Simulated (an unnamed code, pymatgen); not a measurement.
## Powder indexing, worked

A single-phase powder gives the lines below with Cu Kα (mean) X-rays, λ = 1.54184 Å. It contains Ge, Mn, Sc and Li. Its calculated density is 5.32 g/cm³.

Simulated with pymatgen: kinematic powder X-ray diffraction, neutral independent atoms without anomalous dispersion, Lorentz-polarisation factor of an unpolarised beam without monochromator; no thermal factor. Listed are lines of intensity 1 or more between 5° and 85°, the first 20.

| 2θ (°) | d (Å) | I |
| --- | --- | --- |
| 24.751 | 3.5970 | 99.7 |
| 33.084 | 2.7076 | 2.0 |
| 33.224 | 2.6966 | 56.0 |
| 34.201 | 2.6217 | 100.0 |
| 37.250 | 2.4138 | 77.4 |
| 47.592 | 1.9107 | 56.7 |
| 47.696 | 1.9068 | 71.6 |
| 48.322 | 1.8835 | 77.4 |
| 50.565 | 1.8051 | 3.7 |
| 54.465 | 1.6847 | 22.7 |
| 59.274 | 1.5590 | 2.0 |
| 59.991 | 1.5420 | 36.1 |
| 65.055 | 1.4337 | 2.1 |
| 69.422 | 1.3538 | 8.3 |
| 69.749 | 1.3483 | 21.6 |
| 70.245 | 1.3400 | 48.1 |
| 72.045 | 1.3109 | 5.0 |
| 75.270 | 1.2625 | 4.3 |
| 79.163 | 1.2099 | 5.1 |
| 79.475 | 1.2059 | 8.8 |

Find the lattice, the cell and the symmetry.

A cell with tetragonal axes accounts for every line: 1/d² = (h² + k²)/a² + l²/c². Least squares over the listed lines gives 1/a² = 0.068762 and 1/c² = 0.008525 Å⁻².

```
2θ (°)  1/d² obs  hkl  1/d² calc
24.751   0.07729  101    0.07729
33.084   0.13640  004    0.13640
33.224   0.13752  110    0.13752
34.201   0.14549  103    0.14549
37.250   0.17162  112    0.17162
47.592   0.27392  114    0.27392
47.696   0.27505  200    0.27505
48.322   0.28188  105    0.28189
50.565   0.30690  006    0.30690
54.465   0.35234  211    0.35234
59.274   0.41145  204    0.41145
59.991   0.42054  213    0.42054
65.055   0.48648  107    0.48649
69.422   0.54560  008    0.54560
69.749   0.55010  220    0.55010
70.245   0.55694  215    0.55694
72.045   0.58195  206    0.58195
75.270   0.62739  301    0.62739
79.163   0.68312  118    0.68312
79.475   0.68763  310    0.68762
```

Cell: a = 3.8135 Å, c = 10.8306 Å; volume 157.5 Å³.

All indices obey h+k+l=2n, so the lattice is body-centred (I). The space group sets no further condition on zones or rows. Absences alone leave I4, I-4, I4/m, I422, I4mm, I-4m2, I-42m and I4/mmm; intensities must choose among them.

The cell's mass is ρV/1.6605 = 504 u, which 2 × LiScMnGe2 (252.11 u each) matches.

The structure behind the pattern is LiScMnGe2 in I-4m2 (no. 119):

```
site  atom    x    y       z
  4e    Ge    0    0  0.3883
  2d    Mn  1/2    0     1/4
  2a    Sc    0    0       0
  2c    Li    0  1/2     1/4
```

The structure is made up (other elements in a known structure type) and was relaxed with DFT (PBEsol) in that symmetry; it need not be stable.

Wall times of the underlying runs (LiScMnGe2), all on 4 threads of Arm Neoverse V1, shared host:

| program | run | level | atoms | k-mesh | cutoff | wall time |
| --- | --- | --- | --- | --- | --- | --- |
| pymatgen | X-ray powder pattern | – | – | – | – | 1.4 s |
| unnamed code | cell relaxation | PBEsol, spin-polarised | 5 | 9×9×9 | 420 eV | 2.1 min |

[Logs are printed without paths, hosts, clocks, repeated set-up lines and the standing remarks that a program may print on its own settings, such as how far it seeks lower states.]

[A formula made up here can match a known compound.]
